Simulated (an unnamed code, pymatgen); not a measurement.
## Powder indexing, worked

Radiation: neutrons of λ = 1.225 Å. One phase. Its formula is Be2Cu3P.

The pattern is calculated, not measured: kinematic powder neutron diffraction, constant wavelength, bound coherent scattering lengths of natural elements, Lorentz factor 1/(sin² θ cos θ), nuclear scattering alone (pymatgen; isotropic B of 0.75 Å² (Cu), 0.89 Å² (P) and 1.1 Å² (Be)). In this Laue class inequivalent planes fall at the same angle; a line is named by one strong member, which may differ between radiations. Listed are lines of intensity 0.5 or more between 10° and 80°, the first 20.

2θ in degrees (relative intensity): 18.400 (0.9), 19.991 (7.3), 21.753 (0.7), 29.921 (24), 31.956 (40), 35.354 (89), 36.248 (100), 37.297 (80), 37.982 (57), 40.625 (17), 44.343 (12), 49.087 (1.9), 51.132 (1.1), 51.266 (3.0), 53.120 (6.8), 54.417 (26), 57.324 (39), 58.190 (5.1), 58.558 (46), 60.380 (24)

Q: What are the crystal system, the lattice parameters and the possible space groups?

The lines index on hexagonal axes, where 1/d² = 4(h² + hk + k²)/(3a²) + l²/c². Least squares over the listed lines gives 4/(3a²) = 0.059213 and 1/c² = 0.008923 Å⁻².

```
2θ (°)  1/d² obs  hkl  1/d² calc
18.400   0.06814  101    0.06814
19.991   0.08030  003    0.08030
21.753   0.09491  012    0.09490
29.921   0.17764  110    0.17764
31.956   0.20198  104    0.20198
35.354   0.24577  021    0.24578
36.248   0.25794  113    0.25794
37.297   0.27255  202    0.27254
37.982   0.28228  015    0.28228
40.625   0.32122  006    0.32121
44.343   0.37962  024    0.37962
49.087   0.45993  205    0.45992
51.132   0.49642  107    0.49642
51.266   0.49885  116    0.49886
53.120   0.53292  300    0.53292
54.417   0.55726  214    0.55726
57.324   0.61323  303    0.61323
58.190   0.63027  018    0.63026
58.558   0.63755  125    0.63756
60.380   0.67406  027    0.67406
```

Cell: a = 4.7452 Å, c = 10.5865 Å; volume 206.4 Å³.

All indices obey -h+k+l=3n, so the lattice is rhombohedrally centred (R). The space group sets no further condition on zones or rows. Absences alone leave R3, R-3, R32, R3m and R-3m; intensities must choose among them.

In the model, 3 formula units of Be2Cu3P fill the cell, 11.5 Å³ a site, density 5.78 g/cm³.

Structure used (Be2Cu3P, R-3m (no. 166)):

```
site  atom    x    y       z
  9d    Cu  1/3  1/6     1/6
  3a     P    0    0       0
  6c    Be  1/3  2/3  0.2866
```

The structure is made up (other elements in a known structure type) and was relaxed with DFT (PBEsol) in that symmetry; it need not be stable.

What the underlying runs cost (Be2Cu3P), all on 4 threads of Arm Neoverse V1, shared host:

| program | run | level | atoms | k-mesh | cutoff | wall time |
| --- | --- | --- | --- | --- | --- | --- |
| pymatgen | neutron powder pattern | – | – | – | – | 1.7 s |
| unnamed code | cell relaxation | PBEsol, spin-polarised | 6 | 8×8×8 | 420 eV | 39 s |

[Logs are printed without paths, hosts, clocks, repeated set-up lines and the standing remarks that a program may print on its own settings, such as how far it seeks lower states.]

[A formula made up here can match a known compound.]
